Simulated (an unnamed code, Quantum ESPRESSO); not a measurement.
# Ag3SF (invented, antiperovskite type): band edges in two programs, part 2 of 5

Aim: do two plane-wave programs agree on the gap, masses and deformation potentials of Ag3SF (invented, antiperovskite type)?

Quantum ESPRESSO 7.5 and the unnamed code; DFT PBEsol, scalar-relativistic, plane waves, GBRV ultrasoft pseudopotentials (the session's first sound run).

So far, gap on the ground-state mesh (eV): step 2 (ground state, Quantum ESPRESSO) 1.63.

### 3. Bands over the whole zone, Quantum ESPRESSO

Transport needs the bands over the whole zone. They are solved at fixed density on 12×12×12 points, with empty bands.

nscf.in reads:

```
&control
  verbosity = 'high'
   calculation = 'nscf'
   prefix = 'x'
   outdir = './tmp'
   pseudo_dir = './pseudo'
/
&system
  nbnd = 46
   ibrav = 0
   nat = 5
   ntyp = 3
   ecutwfc = 45.0
   ecutrho = 270.0
   occupations = 'smearing'
   smearing = 'mv'
   degauss = 0.02
/
&electrons
  diago_full_acc = .true.
  diago_thr_init = 1.0d-9
   conv_thr = 1.0d-12
   mixing_beta = 0.7
   electron_maxstep = 100
/
ATOMIC_SPECIES
 F      18.9984  F.upf
 S      32.0600  S.upf
 Ag    107.8682  Ag.upf
CELL_PARAMETERS angstrom
     4.643419268    0.000000000    0.000000000
     0.000000000    4.643419268    0.000000000
     0.000000000    0.000000000    4.643419268
ATOMIC_POSITIONS crystal
 F      0.000000000   0.000000000   0.000000000
 S      0.500000000   0.500000000   0.500000000
 Ag     0.500000000   0.500000000   0.000000000
 Ag     0.500000000   0.000000000   0.500000000
 Ag     0.000000000   0.500000000   0.500000000
K_POINTS automatic
 12 12 12 0 0 0
```

Launch:

```sh
> OMP_NUM_THREADS=1 mpirun -n 4 pw.x -nk 4 -in nscf.in > nscf.out
```

Log:

```text
[banner, memory and clock lines left out]
Program PWSCF v.7.5

     Atomic positions and unit cell read from directory:
     ./tmp/x.save/

     Message from routine setup:
     using ibrav=0 with symmetry is DISCOURAGED, use correct ibrav instead

     G-vector sticks info

     bravais-lattice index     =            0
     lattice parameter (alat)  =       8.7748  a.u.
     unit-cell volume          =     675.6321 (a.u.)^3
     number of atoms/cell      =            5
     number of atomic types    =            3
     number of electrons       =        70.00
     number of Kohn-Sham states=           46
     kinetic-energy cutoff     =      45.0000  Ry
     charge density cutoff     =     270.0000  Ry
     Exchange-correlation= SLA  PW   PSX  PSC
                           (   1   4  10   8   0   0   0)

     celldm(1)=   8.774791  celldm(2)=   0.000000  celldm(3)=   0.000000
     celldm(4)=   0.000000  celldm(5)=   0.000000  celldm(6)=   0.000000

     crystal axes: (cart. coord. in units of alat)
               a(1) = (   1.000000   0.000000   0.000000 )
               a(2) = (   0.000000   1.000000   0.000000 )
               a(3) = (   0.000000   0.000000   1.000000 )

     reciprocal axes: (cart. coord. in units 2 pi/alat)
               b(1) = (  1.000000  0.000000  0.000000 )
               b(2) = (  0.000000  1.000000  0.000000 )
               b(3) = (  0.000000  0.000000  1.000000 )

     PseudoPot. # 1 for F  read from file:
     ./pseudo/F.upf
     Pseudo is Ultrasoft, Zval =  7.0
     Using radial grid of  799 points,  4 beta functions with:
                l(1) =   0
                l(2) =   0
                l(3) =   1
                l(4) =   1
     Q(r) pseudized with  8 coefficients,  rinner =    0.950   0.950   0.950

     PseudoPot. # 2 for S  read from file:
     ./pseudo/S.upf
     Pseudo is Ultrasoft + core correction, Zval =  6.0
     Using radial grid of  907 points,  6 beta functions with:
                l(1) =   0
                l(2) =   0
                l(3) =   1
                l(4) =   1
                l(5) =   2
                l(6) =   2
     Q(r) pseudized with  8 coefficients,  rinner =    1.300   1.300   1.300
                                                       1.300   1.300

     PseudoPot. # 3 for Ag read from file:
     ./pseudo/Ag.upf
     Pseudo is Ultrasoft + core correction, Zval = 19.0
     Using radial grid of  887 points,  6 beta functions with:
                l(1) =   0
                l(2) =   0
                l(3) =   1
                l(4) =   1
                l(5) =   2
                l(6) =   2
     Q(r) pseudized with  6 coefficients,  rinner =    1.300   1.300   1.300
                                                       1.300   1.300

     atomic species   valence    mass     pseudopotential
     F                 7.00    18.99840     F ( 1.00)
     S                 6.00    32.06000     S ( 1.00)
     Ag               19.00   107.86820     Ag( 1.00)

     48 Sym. Ops., with inversion, found

   Cartesian axes

     site n.     atom                  positions (alat units)
         1        F      tau(   1) = (   0.0000000   0.0000000   0.0000000  )
         2        S      tau(   2) = (   0.5000000   0.5000000   0.5000000  )
         3        Ag     tau(   3) = (   0.5000000   0.5000000   0.0000000  )
         4        Ag     tau(   4) = (   0.5000000   0.0000000   0.5000000  )
         5        Ag     tau(   5) = (   0.0000000   0.5000000   0.5000000  )

   Crystallographic axes

     site n.     atom                  positions (cryst. coord.)
         1        F      tau(   1) = (  0.0000000  0.0000000  0.0000000  )
         2        S      tau(   2) = (  0.5000000  0.5000000  0.5000000  )
         3        Ag     tau(   3) = (  0.5000000  0.5000000  0.0000000  )
         4        Ag     tau(   4) = (  0.5000000  0.0000000  0.5000000  )
         5        Ag     tau(   5) = (  0.0000000  0.5000000  0.5000000  )

     number of k points=    84  Marzari-Vanderbilt smearing, width (Ry)=  0.0200
                       cart. coord. in units 2pi/alat
        k(    1) = (   0.0000000   0.0000000   0.0000000), wk =   0.0011574
        k(    2) = (   0.0000000   0.0000000   0.0833333), wk =   0.0069444
        k(    3) = (   0.0000000   0.0000000   0.1666667), wk =   0.0069444
        k(    4) = (   0.0000000   0.0000000   0.2500000), wk =   0.0069444
        k(    5) = (   0.0000000   0.0000000   0.3333333), wk =   0.0069444
        k(    6) = (   0.0000000   0.0000000   0.4166667), wk =   0.0069444
        [...]

                       cryst. coord.
        k(    1) = (   0.0000000   0.0000000   0.0000000), wk =   0.0011574
        k(    2) = (   0.0000000   0.0000000   0.0833333), wk =   0.0069444
        k(    3) = (   0.0000000   0.0000000   0.1666667), wk =   0.0069444
        k(    4) = (   0.0000000   0.0000000   0.2500000), wk =   0.0069444
        k(    5) = (   0.0000000   0.0000000   0.3333333), wk =   0.0069444
        k(    6) = (   0.0000000   0.0000000   0.4166667), wk =   0.0069444
        [...]

     Dense  grid:    50685 G-vectors     FFT dimensions: (  45,  45,  45)

     Smooth grid:    27609 G-vectors     FFT dimensions: (  40,  40,  40)

     The potential is recalculated from file :
     ./tmp/x.save/charge-density

     Starting wfcs are   47 randomized atomic wfcs

     Band Structure Calculation
     Davidson diagonalization with overlap

     Computing kpt #:     1  of    21 on this pool

     Computing kpt #:     2  of    21 on this pool

     Computing kpt #:     3  of    21 on this pool

     Computing kpt #:     4  of    21 on this pool

     Computing kpt #:     5  of    21 on this pool

     Computing kpt #:     6  of    21 on this pool

     Computing kpt #:     7  of    21 on this pool

     Computing kpt #:     8  of    21 on this pool

     Computing kpt #:     9  of    21 on this pool

     Computing kpt #:    10  of    21 on this pool

     Computing kpt #:    11  of    21 on this pool

     Computing kpt #:    12  of    21 on this pool

     Computing kpt #:    13  of    21 on this pool

     Computing kpt #:    14  of    21 on this pool

     Computing kpt #:    15  of    21 on this pool

     Computing kpt #:    16  of    21 on this pool

     Computing kpt #:    17  of    21 on this pool

     Computing kpt #:    18  of    21 on this pool

     Computing kpt #:    19  of    21 on this pool

     Computing kpt #:    20  of    21 on this pool

     Computing kpt #:    21  of    21 on this pool

     ethr =  1.00E-09,  avg # of iterations = 31.8

     End of band structure calculation

          k = 0.0000 0.0000 0.0000 (  3407 PWs)   bands (ev):

   -82.5468 -82.5443 -82.5443 -46.2637 -46.2637 -46.2637 -45.9789 -45.9789
   -45.9789 -45.9766 -45.9766 -45.9766 -10.9273  -6.2963   3.8470   3.8470
     3.8470   4.3383   4.3383   4.3383   4.5146   4.5146   4.7661   4.7661
     5.0517   5.4166   5.4166   5.4166   5.6761   5.6761   5.6761   5.8580
     7.3088   7.3088   7.3088   9.7714  11.8813  11.8813  15.9186  15.9186
    15.9186  18.1026  18.1026  18.1026  19.5420  19.5420

          k = 0.0000 0.0000 0.0833 (  3435 PWs)   bands (ev):

   -82.5468 -82.5443 -82.5443 -46.2638 -46.2637 -46.2637 -45.9791 -45.9790
   -45.9790 -45.9768 -45.9767 -45.9767 -10.9270  -6.2750   3.7360   3.7806
     3.7806   3.8507   4.3711   4.3711   4.5156   4.7668   4.7841   4.9544
     5.1310   5.4121   5.4143   5.4143   5.6761   5.7296   5.7296   5.8444
     7.3102   7.3196   7.3196   9.8884  11.8978  11.9132  15.8927  15.8927
    15.9188  17.7944  17.7946  17.7946  19.5469  19.9255

          k = 0.0000 0.0000 0.1667 (  3451 PWs)   bands (ev):

   -82.5467 -82.5444 -82.5443 -46.2639 -46.2637 -46.2637 -45.9793 -45.9789
   -45.9789 -45.9769 -45.9769 -45.9768 -10.9261  -6.2156   3.0408   3.6391
     3.6391   3.8609   4.4250   4.4250   4.5181   4.7607   4.8360   5.0478
     5.3998   5.4034   5.4034   5.5141   5.6761   5.8047   5.8786   5.8786
     7.3135   7.3483   7.3483  10.1648  11.9456  12.0555  15.8040  15.8040
    15.9458  17.1568  17.2894  17.2894  19.5608  20.6708

          k = 0.0000 0.0000 0.2500 (  3459 PWs)   bands (ev):

   -82.5465 -82.5446 -82.5443 -46.2639 -46.2637 -46.2637 -45.9794 -45.9788
   -45.9788 -45.9772 -45.9772 -45.9768 -10.9249  -6.1312   2.4087   3.4912
     3.4912   3.8751   4.4625   4.4625   4.5213   4.7384   4.9159   5.1129
     5.3827   5.3851   5.3851   5.6762   5.7418   5.8008   6.0819   6.0819
     7.3163   7.3858   7.3858  10.4127  12.0190  12.4036  15.6310  15.6310
    16.0745  16.5004  16.8916  16.8916  19.5809  21.4963

     [... levels at further points cut ...]
          k =-0.5000-0.5000-0.5000 (  3448 PWs)   bands (ev):

   -82.5451 -82.5451 -82.5451 -46.2879 -46.2518 -46.2518 -45.9876 -45.9876
   -45.9876 -45.9689 -45.9689 -45.9689 -10.9180  -5.1388   0.9886   0.9886
     0.9886   4.7557   4.7557   4.7557   4.7749   4.7749   4.7749   4.8283
     5.5760   5.5760   5.7221   5.7221   5.7221   6.9000   6.9000   6.9000
     8.1135   8.1135   8.1135  11.4747  11.4747  11.4747  15.9645  15.9645
    15.9645  16.9818  17.2399  17.2399  18.4252  20.1764

     the Fermi energy is     9.2514 ev
     (compare with:     9.2201 eV, computed in scf)

     XML data file, pseudopotentials, collected wavefunctions
```

Numbers from this step:

```yaml
gap_on_the_band_mesh: 1.626 eV
```

(Continued in part 3 of 5.)

[Launcher and loader lines and one remark on files are left out of these logs.]

[Logs are printed without paths, hosts, clocks, repeated set-up lines and the standing remarks that a program may print on its own settings, such as how far it seeks lower states.]

[Hosts, paths, dates, database ids (printed as entryN), source tags and the programs' standing remarks are cut or masked in the printed files.]
